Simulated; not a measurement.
## Quasiparticle gap of GeS (puckered monolayer (GeS type))

Aim: the quasiparticle gap of GeS (puckered monolayer (GeS type)), starting from LDA.

Program: an electronic-structure code. Level of theory: LDA, then G0W0 on it, plane waves, PAW. Results are calculated unless marked as measured.

## (1) The structure

The cell holds 4 atoms: 2 Ge and 2 S. Cell: a = 4.031 Å, b = 3.359 Å, c = 31.700 Å, α = 90.0°, β = 90.0°, γ = 90.0°. Vacuum lies along c.

The start is a generated structure, not a measured one. The default PAW set here is soft_2. Its files were made with PBE. The Coulomb interaction is cut off across the vacuum.

## (2) Relaxing the structure

Gaps follow bond lengths, so the structure is brought to rest first.

This step: DFT, LDA, plane waves, PAW.

input.yaml reads:

```yaml
crystal:
  lattice:
    - [4.03087671, 0.0, 0.0]
    - [0.0, 3.359063925, 0.0]
    - [0.0, 0.0, 31.7]
  atoms:
    - { symbol: Ge, position: [0.1, 0.0, 0.5353213873] }
    - { symbol: S, position: [0.5, 0.5, 0.5296699653] }
    - { symbol: Ge, position: [0.6, 0.5, 0.4646786127] }
    - { symbol: S, position: [0.0, 0.0, 0.4703300347] }
  periodic: [true, true, false]
kpoints:
  mp_grid: { grid: [6, 6, 1] }
hamiltonian:
  xc: lda
scf:
  occupations: { method: fermi_dirac, width: 0.02 }
relax:
  f_tol: 0.01
  max_steps: 100
  cell: {}
```

Run with:

```console
> dft run input.yaml --threads 3 --pin off --max-ram 92160MiB --backend cuda --events-out ev --progress --plain --runs-dir out --devices 1 --max-vram 13GiB  # rebuilt from the run's record
```

Numbers of over 12 decimals in the logs are rounded to 6 here.

The program printed:

```text
GPUs: using 1 of 1 available (devices: 1).
Engine: dft, x86_64-unknown-linux-gnu
Pseudopotentials: kind: paw
Pseudopotential: Ge, paw, valence charge 14, recommended cutoff 420 eV (normal), Ge.paw
Pseudopotential: S, paw, valence charge 6, recommended cutoff 420 eV (normal), S.paw
Functional definition: SPW92
  exchange = slater_x
  correlation = pw_c
device memory: the entry about to start is reckoned to put 2.3 GiB on a device that reports 25.6 GiB free (of which the cap on the GPU budget leaves the run 13.0 GiB)
GPU FFT provider: cuFFT
GPU libraries: cuBLAS 13.8.2, cuFFT 12.4.0, cuSOLVER 12.3.4
Crystal: 4 atoms, lattice volume = 429.217 Å³
Basis set: ecut = 420 eV, 8423 PW (Γ)
Bands: 24, of which v1, the nominal top of the filled ones, is band 20 counted from 1 (19 counted from 0)
Symmetry: 4 space group operations
Space group: Pmn21 (ITA 31), of the structure as read, at distance tolerance 7.5e-5 Å
k-points: 16 of 36 (time reversal used)
Non-local potential: Ge, projectors of the file, l = 0: 2, l = 1: 2, l = 2: 3, l = 3: 1
Non-local potential: S, projectors of the file, l = 0: 2, l = 1: 2, l = 2: 2
PAW form: soft (Blöchl's): semilocal exchange-correlation on the pseudo side does not see the compensation charge
PAW frozen core: Ge, regenerated for the run's functional, and the local potential with it (the file was generated under x = pbe(κ = 0.804, μ = 0.219515), c = pbe(β = 0.066725))
PAW frozen core: S, regenerated for the run's functional, and the local potential with it (the file was generated under x = pbe(κ = 0.804, μ = 0.219515), c = pbe(β = 0.066725))
PAW one-centre angular grid: Ge, 590 points (default); XC on 64 Gauss nodes
PAW one-centre angular grid: S, 110 points (default); XC on 64 Gauss nodes
Initial density: superposition of atomic densities (neutral atoms: chi_scale 0, normalization atom), corrected by the library's trained network
Initial wavefunctions: pseudopotential atomic-orbital guess
GPU buffer pool allocated for 139968 grid points (all kernels)
GPU transforms: local potential and band sums: pruned to the plane-wave sphere, on 27×24×216
Functional: x = slater, c = lda
SCF iter   1: F=—  HF=-10170.163946 eV  |F-HF|=—  |Δ(HF+E_count)|=         —  Δρ=3.00e-3  dr2=5.62e-2  ethr=1.77e-3  ⟨swp⟩=13.8  Hψ=2933  notcnv=0
preconditioner: auto → Resta (q_TF=auto, 1.837 Å⁻¹)  ε∞=1.4  [insulator: Δε(μ)=0.670 eV  Ē_g=18.756 eV  σ=0.020 eV  W_gap=1.00  n_scr=36 (ndim 8)  ℏωp=11.3 eV  f_vac=0.799  D(μ)=0.00/eV (n_scr^D=0)  ε∞_Penn≈1.4  vacuum switching on, ρ_ref=2.6e-2 e/Å³]
SCF iter   2: F=—  HF=-10170.147540 eV  |F-HF|=—  |Δ(HF+E_count)|=   1.64e-2  Δρ=1.18e-3  dr2=4.30e-3  ethr=1.40e-4  ⟨swp⟩=4.2  Hψ=960  notcnv=0
SCF iter   3: F=—  HF=-10170.147045 eV  |F-HF|=—  |Δ(HF+E_count)|=   4.95e-4  Δρ=5.04e-4  dr2=6.16e-4  ethr=1.08e-5  ⟨swp⟩=2.8  Hψ=846  notcnv=0
SCF iter   4: F=—  HF=-10170.147052 eV  |F-HF|=—  |Δ(HF+E_count)|=   6.72e-6  Δρ=1.27e-4  dr2=4.82e-5  ethr=1.54e-6  ⟨swp⟩=3.1  Hψ=710  notcnv=0
SCF iter   5: F=—  HF=-10170.147159 eV  |F-HF|=—  |Δ(HF+E_count)|=   1.07e-4  Δρ=2.90e-5  dr2=3.71e-6  ethr=1.21e-7  ⟨swp⟩=3.6  Hψ=813  notcnv=0
SCF iter   6: F=—  HF=-10170.147159 eV  |F-HF|=—  |Δ(HF+E_count)|=   5.36e-7  Δρ=8.53e-6  dr2=2.84e-7  ethr=9.28e-9  ⟨swp⟩=3.0  Hψ=806  notcnv=0
SCF iter   7: F=-10170.147160 eV  HF=-10170.147160 eV  |F-HF|=8.75e-10  |Δ(HF+E_count)|=   3.85e-8  Δρ=2.48e-6  dr2=1.83e-8  ethr=2.50e-10  ⟨swp⟩=7.0  Hψ=1952  notcnv=0
SCF 1 converged in 7 iterations: F = -10170.147160 eV  dr2 = 1.83e-8
  greatest PAW one-centre occupation: 0.999 electrons in one spin orbital (limit 2), on the Ge atom at site 2 (counted from 0), in its partial waves of l = 2
relax step   1: F+E_penalty+E_count = -10170.14715953 eV  Δ(F+E_penalty+E_count) = +0.000e0 eV  max|allowed force component| = 3.433e0 eV/Å  Δτ_max = 0.0000 Å  P = +7.815 N/m  Ω = 429.217 Å³  fix = [c, alpha, beta]  reactions: c +0.000 N/m  (7 SCF iters, dr2 threshold 1.00e-7 eV, accepted)
[... from here on, the SCF cycles and remarks between the steps are left out ...]
relax step   2: F+E_penalty+E_count = -10171.10135776 eV  Δ(F+E_penalty+E_count) = -9.542e-1 eV  max|allowed force component| = 8.622e-1 eV/Å  Δτ_max = 0.0878 Å  P = +1.971 N/m  Ω = 464.774 Å³  energy of the carried Pulay correction = -1.176e-3 eV  fix = [c, alpha, beta]  reactions: c +0.000 N/m  (7 SCF iters, dr2 threshold 4.00e-7 eV, accepted)
relax step   3: F+E_penalty+E_count = -10171.19230734 eV  Δ(F+E_penalty+E_count) = -9.095e-2 eV  max|allowed force component| = 3.084e-1 eV/Å  Δτ_max = 0.0318 Å  P = +0.469 N/m  Ω = 474.207 Å³  energy of the carried Pulay correction = -1.473e-3 eV  fix = [c, alpha, beta]  reactions: c +0.000 N/m  (6 SCF iters, dr2 threshold 4.00e-7 eV, accepted)
relax step   4: F+E_penalty+E_count = -10171.21262091 eV  Δ(F+E_penalty+E_count) = -2.031e-2 eV  max|allowed force component| = 1.334e-1 eV/Å  Δτ_max = 0.0623 Å  P = +0.640 N/m  Ω = 462.611 Å³  energy of the carried Pulay correction = -1.107e-3 eV  fix = [c, alpha, beta]  reactions: c +0.000 N/m  (6 SCF iters, dr2 threshold 4.00e-7 eV, accepted)
relax step   5: F+E_penalty+E_count = -10171.20151098 eV  Δ(F+E_penalty+E_count) = +1.111e-2 eV  max|allowed force component| = 2.337e-1 eV/Å  Δτ_max = 0.0933 Å  P = -0.056 N/m  Ω = 470.515 Å³  energy of the carried Pulay correction = -1.358e-3 eV  fix = [c, alpha, beta]  (7 SCF iters, dr2 threshold 4.00e-7 eV, rejected (line search))
relax step   6: F+E_penalty+E_count = -10171.22082163 eV  Δ(F+E_penalty+E_count) = -8.201e-3 eV  max|allowed force component| = 7.573e-2 eV/Å  Δτ_max = 0.0198 Å  P = +0.235 N/m  Ω = 466.364 Å³  energy of the carried Pulay correction = -1.227e-3 eV  fix = [c, alpha, beta]  reactions: c +0.000 N/m  (10 SCF iters, accepted)
relax step   7: F+E_penalty+E_count = -10171.22316475 eV  Δ(F+E_penalty+E_count) = -2.343e-3 eV  max|allowed force component| = 4.706e-2 eV/Å  Δτ_max = 0.0467 Å  P = +0.016 N/m  Ω = 464.556 Å³  energy of the carried Pulay correction = -1.169e-3 eV  fix = [c, alpha, beta]  reactions: c -0.000 N/m  (5 SCF iters, dr2 threshold 3.58e-7 eV, accepted)
relax step   8: F+E_penalty+E_count = -10171.22420473 eV  Δ(F+E_penalty+E_count) = -1.040e-3 eV  max|allowed force component| = 3.155e-3 eV/Å  Δτ_max = 0.0127 Å  P = +0.015 N/m  Ω = 466.117 Å³  energy of the carried Pulay correction = -1.219e-3 eV  fix = [c, alpha, beta]  reactions: c +0.000 N/m  (5 SCF iters, dr2 threshold 1.38e-7 eV, accepted)
relax step   9: F+E_penalty+E_count = -10171.22716709 eV  Δ(F+E_penalty+E_count) = -2.962e-3 eV  max|allowed force component| = 2.904e-3 eV/Å  Δτ_max = 0.0000 Å  P = +0.063 N/m  Ω = 466.117 Å³  fix = [c, alpha, beta]  reactions: c +0.000 N/m  stress off target by 1.11e-1 N/m on what of the cell is left free  SCF on the basis re-selected at this cell (its energy is not comparable with the rows above)  (8 SCF iters)
relax step  10: F+E_penalty+E_count = -10171.22728514 eV  Δ(F+E_penalty+E_count) = -1.181e-4 eV  max|allowed force component| = 2.376e-3 eV/Å  Δτ_max = 0.0029 Å  P = +0.018 N/m  Ω = 466.290 Å³  energy of the carried Pulay correction = -4.474e-6 eV  fix = [c, alpha, beta]  reactions: c +0.000 N/m  (5 SCF iters, dr2 threshold 2.06e-8 eV, accepted)
relax step  11: F+E_penalty+E_count = -10171.22729032 eV  Δ(F+E_penalty+E_count) = -5.182e-6 eV  max|allowed force component| = 2.365e-3 eV/Å  Δτ_max = 0.0000 Å  P = +0.018 N/m  Ω = 466.290 Å³  fix = [c, alpha, beta]  reactions: c +0.000 N/m  stress off target by 2.19e-2 N/m on what of the cell is left free  SCF on the basis re-selected at this cell (its energy is not comparable with the rows above)  (7 SCF iters)
basis re-selected at this cell: Δ(F+E_penalty+E_count) = -5.182e-6 eV, ΔP = -0.000 N/m vs the last step (what re-selecting the basis moved, of the pressure what is left beyond the Pulay correction that the steps carried, after the strain that the cell walked since its last selection, with what the two solves' SCF thresholds leave and, on support functions, any second-order correction that the steps lacked; it is no m [...]
SCF converged after 7 iterations
Free energy (F): -10171.227290 eV
Harris-Foulkes:  -10171.227290 eV  (|F-HF|=3.46e-11)
Internal energy: -10171.227290 eV  (E = F + TS)
E sigma→0 (E₀):  -10171.227290 eV
Fermi energy:    -4.055509 eV
--- Per-component energies (eV) ---
  E_band       = -799.405956
  E_kinetic    = 435.047340
  E_local      = -68658.678663  (includes V_loc(G=0)·N_el)
  E_nonlocal   = 893.672665
  E_hartree    = 33730.632788
  E_xc         = -342.583253
  E_vxc        = -304.908297  (∫ρ·V_xc dr)
  E_paw        = -5009.874820  (= ΣΔE_a)
  E_vpaw       = -625.805141  (= ΣTr[D̂ρ^β])
  E_aug_tail   = 0.000599  (compensation charges beyond the density's cutoff)
  E_ewald      = 28776.433005
  E_core_change = 4.123048  (= ΣΔE_core)
  E_smearing   = -0.000000  (= −TS)
  E_closure    = -0.000000  (closes the sum)
  Σ components = -10171.227290   (vs F -10171.227290, Δ=0.00e0)
--- Forces (eV/Å), atoms counted from 1 ---
  atom   1  Ge    -0.00126294     0.00000000     0.00236517
  atom   2  S      0.00125326     0.00000000    -0.00199708
  atom   3  Ge    -0.00126294     0.00000000    -0.00236517
  atom   4  S      0.00125326     0.00000000     0.00199708
  max |Σ_I F_I| component: 1.94e-5 eV/Å
--- 2D stress c σ (N/m, compression-positive) ---
        0.014174      -0.000000       0.000000
       -0.000000       0.021860       0.000000
        0.000000       0.000000       0.000000
  P = ½ c Tr σ = 0.0180 N/m
--- Band table (eV; the first three rows and the last of 16) ---
  k-point 0: bands = [... 16 lower, -8.5755, -6.9972, -6.9647, -5.2859, -3.3055, -2.0603, -0.9301, -0.5513]
  k-point 1: bands = [... 16 lower, -8.3279, -7.0639, -6.2146, -5.4135, -3.1824, -1.7074, -1.2393, -1.0602]
  k-point 2: bands = [... 16 lower, -7.7581, -6.9348, -5.8444, -5.3423, -3.2580, -2.6112, -2.5016, -1.6871]
  k-point 15: bands = [... 16 lower, -9.0567, -9.0567, -6.7777, -6.7777, -1.2558, -1.2558, 0.5803, 0.5803]
--- Relaxed structure (9 steps of the walk, 8 accepted, 2 SCFs on fresh bases) ---
  F+E_penalty+E_count = -10171.22729032 eV   max|allowed force component| = 2.365e-3 eV/Å   (the final SCF, on the basis selected at the relaxed cell)
  cell:  # Å, volume = 466.2901 Å³
    - [3.969742, -1.96767040827928e-17, 0]
    - [-1.6397253402327334e-17, 3.705396, 0]
    - [0, 0, 31.7]
  atoms:
    - { symbol: Ge, position: [0.091426, 5.711747798384271e-19, 0.537882] }
    - { symbol: S, position: [0.508574, 0.5, 0.535993] }
    - { symbol: Ge, position: [0.591426, 0.5, 0.462118] }
    - { symbol: S, position: [0.00857448, -5.711747798384211e-19, 0.464007] }
```

Run time: 36 s. Hardware: 1 × NVIDIA H100 80GB HBM3 (shared by 6 runs) with 3 threads of AMD EPYC 7R13 (Zen 3), shared host; peak memory 1 GiB; 28 s of CPU time.

Relaxation path:

```
step  energy less that of the first step (eV)  largest force component (eV/Å)  volume (Å³)
   1                                   0.0000                          3.4327       429.22
   2                                  -0.9542                          0.8622       464.77
   3                                  -1.0451                          0.3084       474.21
   4                                  -1.0655                          0.1334       462.61
   5                                  -1.0544                          0.2337       470.52
   6                                  -1.0737                          0.0757       466.36
   7                                  -1.0760                          0.0471       464.56
   8                                  -1.0770                          0.0032       466.12
  9*                                  -1.0800                          0.0029       466.12
  10                                  -1.0801                          0.0024       466.29
 11*                                  -1.0801                          0.0024       466.29
```

Relaxation steps marked * repeat the geometry before them on a plane-wave basis chosen anew for their cell, so energy and pressure can jump there. Relaxation step 5 was tried and not accepted.

The run keeps the 4 symmetry operations that it works with, so distortions that break them were not tested.

```
cell as run  before  after   change
      a (Å)   4.031  3.970   -1.5 %
      b (Å)   3.359  3.705  +10.3 %
```

The atoms that moved most (Å, along periodic axes as changes of fractional coordinates times the final cell, across vacuum about the mean position):

```
atom      dx     dy      dz  length
  S4   0.034  0.000  -0.200   0.203
  S2   0.034  0.000   0.200   0.203
 Ge1  -0.034  0.000   0.081   0.088
 Ge3  -0.034  0.000  -0.081   0.088
```

The relaxed structure:

```xyz
4
Lattice="3.9697 0.0000 0.0000 0.0000 3.7054 0.0000 0.0000 0.0000 31.7000" Properties=species:S:1:pos:R:3
Ge    0.3629    0.0000   17.0508
S     2.0189    1.8527   16.9910
Ge    2.3478    1.8527   14.6492
S     0.0340    0.0000   14.7090
```

## (3) Bands along the symmetry lines

Levels along a band path, at the cheap level, show where the edges lie and whether the meshes to come will hold them.

The cell differs from the one that the last finished run ended in (c 31.700 → 28.000 Å).

input.yaml reads:

```yaml
crystal:
  lattice:
    - [3.9697421728, 0.0, 0.0]
    - [0.0, 3.7053960299, 0.0]
    - [0.0, 0.0, 28.0]
  atoms:
    - { symbol: Ge, position: [0.0914255249, 0.0, 0.5428873897] }
    - { symbol: S, position: [0.5085744751, 0.5, 0.5407494263] }
    - { symbol: Ge, position: [0.5914255249, 0.5, 0.4571126103] }
    - { symbol: S, position: [0.0085744751, 0.0, 0.4592505737] }
  periodic: [true, true, false]
kpoints:
  mp_grid: { grid: [6, 6, 1] }
  band_path:
    path: [[0, 0, 0], [0.5, 0, 0], [0.5, 0.5, 0], [0, 0.5, 0], [0, 0, 0]]
    npoints: 10
hamiltonian:
  xc: lda
scf:
  occupations: { method: fermi_dirac, width: 0.02 }
  n_extra_bands: 5
output:
  eigenvalues: true
  forces: true
  stress: true
  write_density: true
  write_potential: true
  elf: true
  volumetric_format: npy
```

The program printed:

```text
[...]
GPUs: using 1 of 1 available (devices: 1).
[...]
GPU FFT provider: cuFFT
GPU libraries: cuBLAS 13.8.2, cuFFT 12.4.0, cuSOLVER 12.3.4
Crystal: 4 atoms, lattice volume = 411.865 Å³
Basis set: ecut = 420 eV, 8021 PW (Γ)
Bands: 25, of which v1, the nominal top of the filled ones, is band 20 counted from 1 (19 counted from 0)
Symmetry: 4 space group operations
[...]
k-points: 16 of 36 (time reversal used)
[...]
GPU buffer pool allocated for 129600 grid points (all kernels)
[...]
SCF iter   1: F=—  HF=-10171.246937 eV  |F-HF|=—  |Δ(HF+E_count)|=         —  Δρ=2.77e-3  dr2=6.33e-2  ethr=1.77e-3  ⟨swp⟩=11.4  Hψ=2691  notcnv=0
[...]
SCF iter   7: F=-10171.227277 eV  HF=-10171.227277 eV  |F-HF|=5.10e-8  |Δ(HF+E_count)|=   2.00e-6  Δρ=2.79e-6  dr2=3.87e-8  ethr=2.50e-10  ⟨swp⟩=20.0  Hψ=4504  notcnv=0
SCF 1 converged in 7 iterations: F = -10171.227277 eV  dr2 = 3.87e-8
[...]
NSCF: frozen V_eff on 41 k-points
WARN: The output density's exchange-correlation potential varies sharply where the density is thin. Do not read a vacuum level from v_tot or v_xc, or from such a field of the output density. On a cell that repeats whose density bears no net charge and no dipole along the vacuum's axis use v_es (v_loc + v_h of the components); under efield.dipole_correction with no amplitude use v_es + v_field, which holds any externa [...]
SCF converged after 7 iterations
Free energy (F): -10171.227277 eV
[...]
Internal energy: -10171.227277 eV  (E = F + TS)
E sigma→0 (E₀):  -10171.227277 eV
Fermi energy:    -4.055783 eV
[...]
--- Forces (eV/Å), atoms counted from 1 ---
  atom   1  Ge    -0.00125385     0.00000000     0.00229907
  atom   2  S      0.00125797    -0.00000000    -0.00188151
  atom   3  Ge    -0.00125385     0.00000000    -0.00229907
  atom   4  S      0.00125797    -0.00000000     0.00188151
  max |Σ_I F_I| component: 8.24e-6 eV/Å
--- 2D stress c σ (N/m, compression-positive) ---
        0.014139      -0.000000       0.000000
       -0.000000       0.021853       0.000000
        0.000000       0.000000       0.000000
  P = ½ c Tr σ = 0.0180 N/m
--- Band table (eV; the first three rows and the last of 16) ---
  k-point 0: bands = [... 16 lower, -8.5757, -6.9975, -6.9649, -5.2862, -3.3058, -2.0606, -0.9303 (-0.9303°), -0.5488, ... 1 higher]
  k-point 1: bands = [... 16 lower, -8.3282, -7.0641, -6.2149, -5.4138, -3.1827, -1.7077, -1.2395 (-1.2395°), -1.0604, ... 1 higher]
  k-point 2: bands = [... 16 lower, -7.7583, -6.9350, -5.8447, -5.3426, -3.2582, -2.6115, -2.5019, -1.6874, ... 1 higher]
  k-point 15: bands = [... 16 lower, -9.0570, -9.0570, -6.7780, -6.7780, -1.2561, -1.2561, 0.5800, 0.5800, ... 1 higher]
  ° read free of the cell's end (the report's vacuum.weakly_bound_levels)
```

Wall time 16 s (1 × NVIDIA H100 80GB HBM3 (shared by 6 runs) with 3 threads); peak memory 1 GiB; 10 s of CPU time.

Numbers from this step:

```
filled bands                    : 20
gap                             : 1.173 eV
valence top at                  : k = (0.400, 0.000, 0.000)
conduction bottom at            : k = (0.000, 0.400, 0.000)
least direct gap                : 1.364 eV
cell height                     : 28.00 Å
thickness between outer atoms   : 2.402 Å
ionisation potential (top face) : 4.680 eV
electron affinity (top face)    : 3.507 eV
```

The gap is indirect, with the least direct gap 0.19 eV higher.

The electronic bands at the labelled points (eV, zero at the top of the highest nominally filled band):

```
  point  band 17  band 18  band 19  band 20  band 21  band 22  band 23  band 24
      Γ    -3.90    -2.32    -2.28    -0.61     1.37     2.62     3.75     4.13
halfway    -3.14    -2.14    -1.07    -0.71     1.72     2.24     2.97     3.23
      X    -2.49    -2.49    -0.51    -0.51     1.85     1.85     2.43     2.43
halfway    -3.17    -3.17    -1.71    -1.71     3.00     3.00     3.88     3.88
      S    -4.38    -4.38    -2.10    -2.10     3.42     3.42     5.26     5.26
halfway    -3.34    -3.34    -1.85    -1.85     2.80     2.80     3.67     3.67
      Y    -2.59    -2.59    -0.93    -0.93     1.61     1.61     2.01     2.01
halfway    -3.38    -2.30    -1.07    -0.94     1.71     2.14     2.83     3.54
      Γ    -3.90    -2.32    -2.28    -0.61     1.37     2.62     3.75     4.13
```

Electrostatic potential energy in the ca plane at fractional y = 0.000, with atoms of Ge and S within 0.2 Å of it. With pseudopotentials it is smooth inside the atoms' cores, unlike the true potential.

Ten even steps from '0' (-39 eV) to '9' (0 eV), each cell a mean:
```
99999999999999999998300047731148999999999999
99999999999999999999742478887789999999999999
99999999999999999999988899999999999999999999
99999999999999999999999999999999999999999999
99999999999999999999999999999999999999999999
99999999999999999999999999988899999999999999
99999999999999999999999999865578999999999999
99999999999999999999865688610037999999999999
99999999999999999998500057400015899999999999
99999999999999999998201037400016999999999999
```
Columns run along c (16.0 Å, from fractional 0.17 to 0.74 of the cell; values clipped at the 3rd and 97th percentile), rows up along a (4.0 Å). Atoms in or near the plane, at fractional coordinates: Ge at (0.54, 0.09), S at (0.46, 0.01).

ELF in the ca plane at fractional y = 0.000, with atoms of Ge and S within 0.2 Å of it. It is the smooth field of the valence electrons, not physical close to the nuclei.

Values, 6 rows by 16 columns, each cell a mean:
```
0.00 0.00 0.00 0.00 0.00 0.02 0.37 0.75 0.62 0.47 0.44 0.72 0.36 0.02 0.00 0.00
0.00 0.00 0.00 0.00 0.00 0.00 0.08 0.45 0.56 0.16 0.23 0.21 0.03 0.00 0.00 0.00
0.00 0.00 0.00 0.00 0.00 0.00 0.01 0.07 0.10 0.04 0.07 0.03 0.00 0.00 0.00 0.00
0.00 0.00 0.00 0.00 0.00 0.00 0.03 0.20 0.24 0.13 0.23 0.17 0.03 0.00 0.00 0.00
0.00 0.00 0.00 0.00 0.00 0.01 0.28 0.79 0.77 0.37 0.21 0.53 0.26 0.01 0.00 0.00
0.00 0.00 0.00 0.00 0.00 0.04 0.52 0.77 0.49 0.52 0.07 0.66 0.56 0.04 0.00 0.00
```
Columns run along c (16.0 Å, from fractional 0.17 to 0.74 of the cell), rows up along a (4.0 Å). Atoms in or near the plane, at fractional coordinates: Ge at (0.54, 0.09), S at (0.46, 0.01).

(Part 1 of 2 ends here.)

[Paths, hosts, dates, memory and timing lines, banners, echoed tables and standing remarks are left out of the program output.]

[Logs are printed without paths, hosts, clocks, repeated set-up lines and the standing remarks that a program may print on its own settings, such as how far it seeks lower states.]

[Runs of the session that timed out or met a known fault of the program may be left out.]

[Cells called generated may have been cut or substituted from an entry of the Crystallography Open Database or the Materials Project.]

[Hosts, paths, dates, database ids (printed as entryN), source tags and the programs' standing remarks are cut or masked in the printed files.]
